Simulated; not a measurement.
## What other settings do to the phonons of AgC (built on the sites of a database entry of TlC)

Aim: a phonon run on AgC (built on the sites of a database entry of TlC) at the usual settings, then tests of other inputs against it.

Program: an electronic-structure code. Level of theory: DFT LDA, scalar-relativistic, plane waves, PAW. Results are calculated unless marked as measured.

The structure was built from a prototype and need not be the compound's stable phase.

### 1. The structure

Symmetry: P4/mmm, No. 123, tetragonal system. Conventional cell: a = 3.045 Å, b = 3.045 Å, c = 2.645 Å, α = 90.00°, β = 90.00°, γ = 90.00°. Nearest to Ag lie 4 C at 2.15 Å. Nearest to C lie 4 Ag at 2.15 Å. Farther neighbours are not listed.

### 2. Modes at Γ

The cell comes from relaxations at this level that are not shown. The zone centre comes first: it holds the modes that light can see, as far as symmetry allows. No field response is asked, since the mesh shows no gap.

Input file input.yaml:

```yaml
crystal:
  lattice:
    - [3.0451901394, 0.0, 0.0]
    - [0.0, 3.0451901394, 0.0]
    - [0.0, 0.0, 2.6454642229]
  atoms:
    - { symbol: Ag, position: [0.0, 0.0, 0.145] }
    - { symbol: C, position: [0.5, 0.5, 0.145] }
kpoints:
  mp_grid: { grid: [12, 12, 16] }
hamiltonian:
  xc: lda
scf:
  occupations: { method: methfessel_paxton, width: 0.15 }
output:
  eigenvalues: true
phonons:
  method: dfpt
```

Run with:

```console
$ dft run input.yaml --threads 4 --pin off --max-ram 7168MiB --backend cpu --events-out ev --progress --plain --runs-dir out
```

Numbers of over 12 decimals in the logs are rounded to 6 here.

What it wrote:

```text
Warning: crystal.symmetry: narrowed to the stabiliser of the run's FFT grids — unitary ops 16 → 8. A phonons.method: dfpt run fills in the rows of the dynamical matrix that it does not solve by its symmetry operations, which is exact only for operations that map its FFT grids onto themselves: filled in by any other, the frequencies could depend on the order in which like atoms are typed, or, by more than the grids' own error, on where the crystal sits among the grids' points. Excluded: 8 operations. The run can therefore solve more perturbations, solve them on more k-points, or both, and cost more. [rest of the remark cut]
Engine: dft, aarch64-unknown-linux-gnu
Pseudopotentials: kind: paw
Pseudopotential: Ag, paw, valence charge 19, recommended cutoff 420 eV (normal), Ag.paw
Pseudopotential: C, paw, valence charge 4, recommended cutoff 420 eV (normal), C.paw
Functional definition: SPW92
  exchange = slater_x
  correlation = pw_c
Crystal: 2 atoms, lattice volume = 24.532 Å³
Basis set: ecut = 420 eV, 473 PW (Γ), exchange–correlation on 48×48×36 points (8 copies of the dense FFT grid, shifted against one another)
Bands: 16, of which v1, the nominal top of the filled ones, is band 12 counted from 1 (11 counted from 0)
Symmetry: 16 space group operations
k-points: 441 of 2304 (irreducible under 4 space group operations, time reversal used)
Non-local potential: Ag, projectors of the file, l = 0: 3, l = 1: 2, l = 2: 2, l = 3: 1
Non-local potential: C, projectors of the file, l = 0: 2, l = 1: 2, l = 2: 1
PAW form: soft (Blöchl's): semilocal exchange-correlation on the pseudo side does not see the compensation charge
PAW frozen core: Ag, regenerated for the run's functional, and the local potential with it (the file was generated under x = pbe(κ = 0.804, μ = 0.219515), c = pbe(β = 0.066725))
PAW frozen core: C, regenerated for the run's functional, and the local potential with it (the file was generated under x = pbe(κ = 0.804, μ = 0.219515), c = pbe(β = 0.066725))
PAW one-centre angular grid: Ag, 590 points (default); XC on 64 Gauss nodes
PAW one-centre angular grid: C, 110 points (default); XC on 64 Gauss nodes
Initial density: superposition of atomic densities (neutral atoms: chi_scale 0, normalization atom), corrected by the library's trained network
Initial wavefunctions: pseudopotential atomic-orbital guess
Functional: x = slater, c = lda
SCF iter   1: F=—  HF=-7696.593900 eV  |F-HF|=—  |Δ(HF+E_count)|=         —  Δρ=1.38e-2  dr2=4.31e-2  ethr=1.77e-3  ⟨swp⟩=4.3  Hψ=30330  notcnv=0
preconditioner: auto → none  [metal: Δε(μ)=0.002 eV  Ē_g=12.588 eV  σ=0.150 eV  W_gap=0.01  n_scr=6 (ndim 8)  ℏωp=29.0 eV  f_vac=0.000  D(μ)=1.38/eV (n_scr^D=18)  sad-step TF]
SCF iter   2: F=—  HF=-7696.587866 eV  |F-HF|=—  |Δ(HF+E_count)|=   6.03e-3  S|Δr|=    0.00e0  Δρ=7.02e-3  dr2=1.26e-2  ethr=1.87e-4  ⟨swp⟩=1.0  Hψ=10584  notcnv=0
SCF iter   3: F=—  HF=-7696.585228 eV  |F-HF|=—  |Δ(HF+E_count)|=   2.64e-3  S|Δr|=    0.00e0  Δρ=1.02e-3  dr2=2.89e-4  ethr=5.46e-5  ⟨swp⟩=1.4  Hψ=7893  notcnv=0
SCF iter   4: F=—  HF=-7696.585169 eV  |F-HF|=—  |Δ(HF+E_count)|=   5.88e-5  S|Δr|=    0.00e0  Δρ=1.58e-4  dr2=2.75e-6  ethr=1.25e-6  ⟨swp⟩=2.4  Hψ=9385  notcnv=0
SCF iter   5: F=—  HF=-7696.585168 eV  |F-HF|=—  |Δ(HF+E_count)|=   4.70e-7  S|Δr|=    0.00e0  Δρ=1.83e-5  dr2=5.66e-8  ethr=1.20e-8  ⟨swp⟩=2.0  Hψ=11003  notcnv=0
SCF iter   6: F=—  HF=-7696.585166 eV  |F-HF|=—  |Δ(HF+E_count)|=   2.65e-6  S|Δr|=    0.00e0  Δρ=2.02e-6  dr2=7.05e-10  ethr=2.46e-10  ⟨swp⟩=2.7  Hψ=11626  notcnv=0
SCF iter   7: F=-7696.585166 eV  HF=-7696.585166 eV  |F-HF|=3.64e-12  |Δ(HF+E_count)|=  2.22e-10  S|Δr|=    0.00e0  Δρ=1.62e-7  dr2=5.31e-12  ethr=1.00e-12  ⟨swp⟩=4.8  Hψ=33310  notcnv=0
SCF 1 converged in 7 iterations: F = -7696.585166 eV  dr2 = 5.31e-12
  greatest PAW one-centre occupation: 1.003 electrons in one spin orbital (limit 2), on the Ag atom at site 0 (counted from 0), in its partial waves of l = 0
DFPT response loops at Γ: preconditioner auto → Kerker (q_TF=auto, 2.699 Å⁻¹) (partly filled bands, converged f_vac=0.000); β = 1.00, the filter's whole step (`scf.mixing.beta` (0.50) is not read by the response loops under this deck's `scf.mixing.preconditioner`; to damp them name `kerker` or `kerker_dos`, under which they read `scf.mixing.beta`, and type it under 1.00, their step now; both keys bind the ground state too); Broyden in place of MSR1
SCF converged after 7 iterations
Stability not checked: this state was not tested for a lower state beside it, because cold or Methfessel-Paxton smearing, or corrected tetrahedra, fill the levels in a way that the test cannot read (fill_not_monotonic; see scf.lower_state_search)
Free energy (F): -7696.585166 eV
Harris-Foulkes:  -7696.585166 eV  (|F-HF|=3.64e-12)
Internal energy: -7696.584633 eV  (E = F + TS)
E sigma→0 (E₀):  -7696.585032 eV
Entropy (-TS):   -0.000533 eV (-0.266 meV/atom)
Fermi energy:    14.635890 eV
Step filling:    the computed levels leave a gap of 0.0000 eV = 0.0 smearing widths at the electron count; against every level under it full and every level over it empty, smearing changes F+E_penalty+E_count by -0.945 meV and its σ→0 estimate by -0.812 meV
--- Per-component energies (eV) ---
  E_band       = -269.863557
  E_kinetic    = 608.251406
  E_local      = -2580.860006  (includes V_loc(G=0)·N_el)
  E_nonlocal   = 112.954393
  E_hartree    = 1148.522262
  E_xc         = -230.251310
  E_vxc        = -292.417181  (∫ρ·V_xc dr)
  E_paw        = -3858.192186  (= ΣΔE_a)
  E_vpaw       = -414.837077  (= ΣTr[D̂ρ^β])
  E_aug_tail   = 0.000267  (compensation charges beyond the density's cutoff)
  E_ewald      = -2897.797099
  E_core_change = 0.787640  (= ΣΔE_core)
  E_smearing   = -0.000533  (= −TS)
  E_closure    = -0.000000  (closes the sum)
  Σ components = -7696.585166   (vs F -7696.585166, Δ=0.00e0)
--- Band table (eV; the first three rows and the last of 441) ---
  k-point 0: bands = [... 8 lower, 10.5687, 10.5687, 13.8408, 13.8408, 16.8190, 19.5651, 27.6388, 29.6263]
  k-point 1: bands = [... 8 lower, 10.5036, 10.5036, 13.8890, 13.8890, 16.5606, 19.6036, 27.6537, 29.7800]
  k-point 2: bands = [... 8 lower, 10.3267, 10.3267, 14.0214, 14.0214, 15.8831, 19.7107, 27.6986, 29.9886]
  k-point 440: bands = [... 8 lower, 11.2083, 12.2118, 12.2118, 12.4451, 14.0619, 20.5296, 24.2176, 25.1367]
--- Phonons (Γ-DFPT): 4 representative perturbations + reference, on 441 of 2304 k-points (Σ response iterations 14) ---
  ASR residual: 8.238e-5 → 0.000e0 eV/Å²; symmetrization residual: 6.076e-7 eV/Å²
  The last average, over the group as it would stand without the narrowing to the FFT grids, took up to 3.328e-31 eV/Å² of the zone centre's force constants
  ASR residual per site (eV/Å²): 7.30e-5 8.24e-5
  Γ frequencies (cm⁻¹): 0.00 0.00 0.00 158.10 382.08 382.08
  non-analytic LO–TO correction: not included (Born effective charges unavailable; polar crystals: no LO–TO splitting at Γ)
```

Elapsed: 16 s, on 4 threads of Arm Neoverse V2, shared host; peak memory 0.7 GiB.

The column dr2 measures how far the density is from self-consistency, as an energy; F and HF (Harris–Foulkes) agree once it is small.

This step gave:

```yaml
volume_per_atom: 12.27 Å³
gap_on_the_k_mesh: 0 eV
sum_rule_residual_before_enforcement: 8.24e-5 eV/Å²
point_group: 4/mmm
highest_optical_mode_at_the_zone_centre_no_lo_to_term: 382.1 cm⁻¹
lowest_optical_zone_centre_mode: 158.1 cm⁻¹
```

Patterns of degenerate modes are one choice out of their space. The modes at Γ (shares of kinetic energy by element, %):

```csv
mode,frequency (cm⁻¹),symmetry,Ag %,C %
1,0.0,acoustic,90,10
2,0.0,acoustic,90,10
3,0.0,acoustic,90,10
4,158.1,A2u,10,90
5,382.1,Eu,10,90
6,382.1,Eu,10,90
```

Displacements in mode 4 (158.1 cm⁻¹), the largest set to 1:
```
Ag1  0.00  0.00 -0.11
C2   0.00  0.00  1.00
```

Displacements in mode 6 (382.1 cm⁻¹), the largest set to 1:
```
Ag1  0.00 -0.11  0.00
C2   0.00  1.00  0.00
```

Before it was imposed, the acoustic sum rule was missed by 8.2e-5 eV/Å². Small misses are needed for a sound result but don't prove that mesh and cutoff are converged. The lowest optical mode is real, 158 cm⁻¹.

### 3. The dispersion

Stability and thermal properties need the whole zone. Linear response on a 4×4×4 q mesh gives force constants as far as a supercell of that size would.

input.yaml, the sections that differ from step 2:

```yaml
phonons:
  method: dfpt
  qmesh: [4, 4, 4]
  temperatures: { t_max: 1000, t_step: 50 }
  qpath:
    path:
      - [[0.0, 0.0, 0.0], [0.0, 0.5, 0.0], [0.5, 0.5, 0.0], [0.0, 0.0, 0.0], [0.0, 0.0, 0.5], [0.0, 0.5, 0.5], [0.5, 0.5, 0.5], [0.0, 0.0, 0.5]]
      - [[0.0, 0.5, 0.0], [0.0, 0.5, 0.5]]
      - [[0.5, 0.5, 0.0], [0.5, 0.5, 0.5]]
    npoints: 10
# crystal, kpoints, hamiltonian, scf, output: as in step 2
```

What it wrote:

```text
[...]
Crystal: 2 atoms, lattice volume = 24.532 Å³
Basis set: ecut = 420 eV, 473 PW (Γ), exchange–correlation on 48×48×36 points (8 copies of the dense FFT grid, shifted against one another)
Bands: 16, of which v1, the nominal top of the filled ones, is band 12 counted from 1 (11 counted from 0)
Symmetry: 16 space group operations
k-points: 252 of 2304 (irreducible under 8 space group operations, time reversal used)
[...]
SCF iter   1: F=—  HF=-7696.593899 eV  |F-HF|=—  |Δ(HF+E_count)|=         —  Δρ=1.38e-2  dr2=4.31e-2  ethr=1.77e-3  ⟨swp⟩=4.4  Hψ=17379  notcnv=0
[...]
SCF iter   7: F=-7696.585166 eV  HF=-7696.585166 eV  |F-HF|=0.00e0  |Δ(HF+E_count)|=  2.31e-10  S|Δr|=    0.00e0  Δρ=1.64e-7  dr2=5.46e-12  ethr=1.00e-12  ⟨swp⟩=4.7  Hψ=18945  notcnv=0
SCF 1 converged in 7 iterations: F = -7696.585166 eV  dr2 = 5.46e-12
[...]
phonons: the bands overlap, so this run is a metal and interpolates without the dipole-dipole term. If the crystal is really an insulator or semiconductor, its LO-TO splitting is missing
NSCF: frozen V_eff on 252 k-points
[...]
DFPT response loops at q = (0, 0, 0) (fractional): preconditioner auto → Kerker (q_TF=auto, 2.699 Å⁻¹) (partly filled bands, converged f_vac=0.000); β = 1.00, the filter's whole step (`scf.mixing.beta` (0.50) is not read by the response loops under this deck's `scf.mixing.preconditioner`; to damp them name `kerker` or `kerker_dos`, under which they read `scf.mixing.beta`, and type it under 1.00, their step now; both keys bind the ground state too); Broyden in place of MSR1
[...]
SCF converged after 7 iterations
[...]
Free energy (F): -7696.585166 eV
[...]
Internal energy: -7696.584633 eV  (E = F + TS)
E sigma→0 (E₀):  -7696.585032 eV
Entropy (-TS):   -0.000533 eV (-0.266 meV/atom)
Fermi energy:    14.635890 eV
[...]
--- Band table (eV; the first three rows and the last of 252) ---
  k-point 0: bands = [... 8 lower, 10.5687, 10.5687, 13.8408, 13.8408, 16.8190, 19.5651, 27.6388, 29.6263]
  k-point 1: bands = [... 8 lower, 10.5036, 10.5036, 13.8890, 13.8890, 16.5606, 19.6036, 27.6537, 29.7800]
  k-point 2: bands = [... 8 lower, 10.3267, 10.3267, 14.0214, 14.0214, 15.8831, 19.7107, 27.6986, 29.9886]
  k-point 251: bands = [... 8 lower, 11.2083, 12.2118, 12.2118, 12.4451, 14.0619, 20.5296, 24.2176, 25.1367]
--- Phonons (Γ-DFPT): 4 representative perturbations + reference (Σ response iterations 14) ---
  ASR residual: 8.049e-5 → 0.000e0 eV/Å²; symmetrization residual: 1.171e-7 eV/Å²
[...]
ASR residual per site (eV/Å²): 7.25e-5 8.05e-5
  Γ frequencies (cm⁻¹): 0.00 0.00 0.00 158.10 382.08 382.08
--- Phonons (arbitrary-q DFPT): 18 irreducible q on the 4×4×4 mesh ---
  q = [0.0000, 0.0000, 0.0000] (star 1, of the zone-centre solve; hermiticity 4.04e-8, symmetrization 2.40e-13, taken by the last average 1.53e-16): -0.00 0.00 0.00 158.10 382.08 382.08
  q = [0.0000, 0.0000, 0.2500] (star 2, 4 solved perturbations in 2464 linear systems a pass and spin channel, the states on 784 of 2304 k-point pairs; hermiticity 2.14e-7, symmetrization 1.55e-13, taken by the last average 8.53e-8): -274.89 40.62 40.62 152.52 362.84 362.84
[...]
q = [0.0000, 0.2500, 0.0000] (star 4, 6 solved perturbations on 756 of 2304 k-point pairs; hermiticity 2.93e-7, symmetrization 2.92e-14, taken by the last average 2.28e-7): 35.68 93.98 104.38 131.39 423.44 451.75
[...]
sum rule: each row above includes the acoustic sum rule's correction from the zone centre's row sums; it moved no ω² by more than (1.35 cm⁻¹)²
  mesh force constants: q→R imaginary residual 0.00e0; ASR residual 8.049e-5 → 0.000e0 eV/Å²; symmetrization residual 3.553e-15 eV/Å²
  interpolated dispersion: 93 rows × 6 modes
  density of states and harmonic sums: on the 20×20×24 q-mesh, interpolated from the force constants of a 4×4×4 supercell (no non-analytic term)
  largest difference from the sums on the solved wave vectors: F 5.03e-3 eV, S 5.52e-6 and C_V 4.59e-6 eV/K
  zero-point energy: 0.078163 eV/cell   skipped modes (ω ≤ 0): 829, of them read as no rigid motion or as one in doubt: 826 (9.156e-1 modes/cell left out, lowest -630.62 cm⁻¹)   left out of the sums: 1.53e-1 of the cell's modes: C_V's classical limit lies that fraction below 3 k_B per atom; for a crystal, a wire or a layer, F and S can be off by more, and a phonons.interpolated_qmesh denser along its periods is the remedy for the sampling
```

It took 9.3 min on 4 threads; peak memory 2.2 GiB.

This step gave:

```
sum-rule residual before enforcement                    : 8.05e-5 eV/Å²
lowest frequency on the path                            : -630.6 cm⁻¹
highest frequency on the path or at a solved wavevector : 521.4 cm⁻¹
lowest mode on the q mesh (acoustic modes at Γ apart)   : -630.6 cm⁻¹
```

Frequencies (cm⁻¹) solved at each irreducible wavevector; negative means imaginary. Frequencies by wavevector, by row:

```csv
q in reciprocal lattice units,star,mode 1,mode 2,mode 3,mode 4,mode 5,mode 6
0 0 0,1,0,0,0,158.1,382.1,382.1
0 0 0.25,2,-274.9,40.6,40.6,152.5,362.8,362.8
0 0 -0.5,1,-535.3,59.1,59.1,217.1,283.5,283.5
0 0.25 0,4,35.7,94,104.4,131.4,423.4,451.8
0 0.25 0.25,8,-293.4,102.3,118.5,161.4,432.2,432.6
0 0.25 -0.5,4,-594.7,108.2,118.7,218.4,421.1,431.2
0 -0.5 0,2,23.6,62.4,155.8,178.4,437.8,520.2
0 -0.5 0.25,4,-313.1,156.1,163.6,178.4,459.9,516
0 -0.5 -0.5,2,-630.6,156.8,173.2,220,460,486.6
0.25 0.25 0,4,10.7,57.9,110.8,165.4,422.4,478.2
0.25 0.25 0.25,8,-296.9,35.2,149.3,162.6,407.8,489.2
0.25 0.25 -0.5,4,-619,43.6,144.7,213.5,384.3,490.6
0.25 -0.5 0,4,76.7,98.5,103.3,114.5,452.4,475.4
0.25 -0.5 0.25,8,-301.4,114.8,116.9,153.7,469.4,472.7
0.25 -0.5 -0.5,4,-597.6,109.2,115.6,210.8,462.6,466.5
-0.5 -0.5 0,1,-91.6,-91.6,80.2,120.2,450.3,450.3
-0.5 -0.5 0.25,2,-299.4,-73.9,-73.9,146.9,438.6,438.6
-0.5 -0.5 -0.5,1,-560.5,-112.2,-112.2,203.4,395.4,395.4
```

Symmetry leaves 18 wavevectors to solve. The lowest mode among them, the acoustic zeros apart, lies at q = (0, -0.5, -0.5) and is imaginary, 630.6i cm⁻¹, so the energy falls along it.

### 4. Test: finite displacements in a 5×5×3 supercell

The change under test: finite displacements in a 5×5×3 supercell. Against the base run the input also has a cap on SCF iterations.

Edit input.yaml of step 3 so:

```diff
@@ -14,2 +14,3 @@
   occupations: { method: methfessel_paxton, width: 0.15 }
+  max_iter: 60
 output:
@@ -17,4 +18,4 @@
 phonons:
-  method: dfpt
-  qmesh: [4, 4, 4]
+  method: fd
+  supercell: [5, 5, 3]
   temperatures: { t_max: 1000, t_step: 50 }
```

What it wrote:

```text
Error: 3 input errors — fix all and re-run
  1. invalid value for `phonons.supercell`: axis 0: the count 5 must divide kpoints.mp_grid.grid dimension 12 — the displaced supercells solve the k-mesh folded onto them, whose points must be the deck's own; the next dimension that the batch's repeats divide is 15
  2. invalid value for `phonons.supercell`: axis 1: the count 5 must divide kpoints.mp_grid.grid dimension 12 — the displaced supercells solve the k-mesh folded onto them, whose points must be the deck's own; the next dimension that the batch's repeats divide is 15
  3. invalid value for `phonons.supercell`: axis 2: the count 3 must divide kpoints.mp_grid.grid dimension 16 — the displaced supercells solve the k-mesh folded onto them, whose points must be the deck's own; the next dimension that the batch's repeats divide is 18
```

It took 0.01 s on 4 threads; peak memory 0.19 GiB.

The program refused the input before any cycle.

The program's message: “Error: 3 input errors — fix all and re-run
  1. invalid value for `phonons.supercell`: axis 0: the count 5 must divide kpoints.mp_grid.grid dimension 12 — the displaced supercells solve the k-mesh fol …”

The fault put into the input: a supercell that doesn't divide the k mesh.

(Part 1 of 2 ends here.)

[Logs are printed without paths, hosts, clocks, repeated set-up lines and the standing remarks that a program may print on its own settings, such as how far it seeks lower states.]

[Hosts, paths, dates, database ids (printed as entryN), source tags and the programs' standing remarks are cut or masked in the printed files.]
